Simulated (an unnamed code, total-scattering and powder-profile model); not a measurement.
**The PDF of Cr₂Ga**

Space group I4/mcm (no. 140), a = 5.7276 Å, c = 4.8496 Å.

```
site  atom       x       y    z
  4a    Ga       0       0  3/4
  8h    Cr  0.1250  0.3750  1/2
```

The structure is made up (other elements in a known structure type) and was relaxed with DFT (PBE) in that symmetry; it need not be stable.

G(r) = 4πr[ρ(r) − ρ₀] is calculated in real space: each pair gives a Gaussian of variance (Ui + Uj)(1 − δ₂/r² + Qbroad²r²) and weight bi bj/⟨b⟩², damped by exp(−(Qdamp r)²/2) and cut at Qmax. Settings: X-ray weights (bi = Z), Uiso Ga 0.0108, Cr 0.0104 Å², Qmax 20 Å⁻¹, Qdamp 0.045 Å⁻¹, Qbroad 0.017 Å⁻¹, δ₂ 0 Å², r up to 10.0 Å.

Q: Where are the maxima of G(r), and which pairs make the first ones?

| maximum (Å) | G (Å⁻²) | heaviest pairs near it |
| --- | --- | --- |
| 2.57 | 4.7 | Ga–Cr 2.568 Å, 8 per Ga on average; Ga–Ga 2.425 Å, 2 per Ga on average |
| 3.88 | 1.0 | Ga–Cr 3.846 Å, 8 per Ga on average |
| 4.25 | 0.2 | Ga–Cr 4.284 Å, 8 per Ga on average |

Weights bi bj/⟨b⟩² an atom pair: Ga–Ga 1.39, Ga–Cr 1.07, Cr–Cr 0.83.

Further pairs under 3.3 Å, not among the heaviest above: Cr–Cr 2.024 Å, 1 per Cr; Cr–Cr 2.816 Å, 4 per Cr; Cr–Cr 3.160 Å, 2 per Cr; Cr–Cr 3.202 Å, 4 per Cr.

Maxima of clear prominence from the shortest distance on, r in Å (G in Å⁻²): 2.57 (4.7), 3.88 (1.0), 4.25 (0.2), 4.76 (1.9), 5.12 (1.6), 5.69 (0.1), 6.39 (3.6), 7.09 (0.6), 7.54 (3.0), 8.23 (0.3), 8.67 (0.0), 9.39 (6.7).

r in Å, G in Å⁻²: 1.00 -1.0, 1.20 -1.1, 1.40 -1.3, 1.60 -1.5, 1.80 -1.5, 2.00 -1.1, 2.20 -1.1, 2.40 1.9, 2.60 4.7, 2.80 1.3, 3.00 -0.5, 3.20 -0.1, 3.40 -2.2, 3.60 -2.3, 3.80 0.5, 4.00 0.3, 4.20 0.1, 4.40 -0.5, 4.60 0.3, 4.80 1.8, 5.00 1.0, 5.20 1.1, 5.40 -2.0, 5.60 -0.4, 5.80 -0.6, 6.00 -2.9, 6.20 0.7, 6.40 3.6, 6.60 0.4, 6.80 -2.4, 7.00 0.0, 7.20 0.0, 7.40 1.3, 7.60 2.6, 7.80 -1.7, 8.00 -1.8, 8.20 0.3, 8.40 -0.6, 8.60 -0.2, 8.80 -1.3, 9.00 -2.6, 9.20 2.1, 9.40 6.7, 9.60 0.2, 9.80 -3.9, 10.00 0.2

Run time: 75 s on 4 threads of Arm Neoverse V2, shared host (unnamed code, cell relaxation, PBE, spin-polarised, Cr2Ga, 6 atoms, k-mesh 7×7×7, cutoff 420 eV).

[Logs are printed without paths, hosts, clocks, repeated set-up lines and the standing remarks that a program may print on its own settings, such as how far it seeks lower states.]

[A formula made up here can match a known compound.]
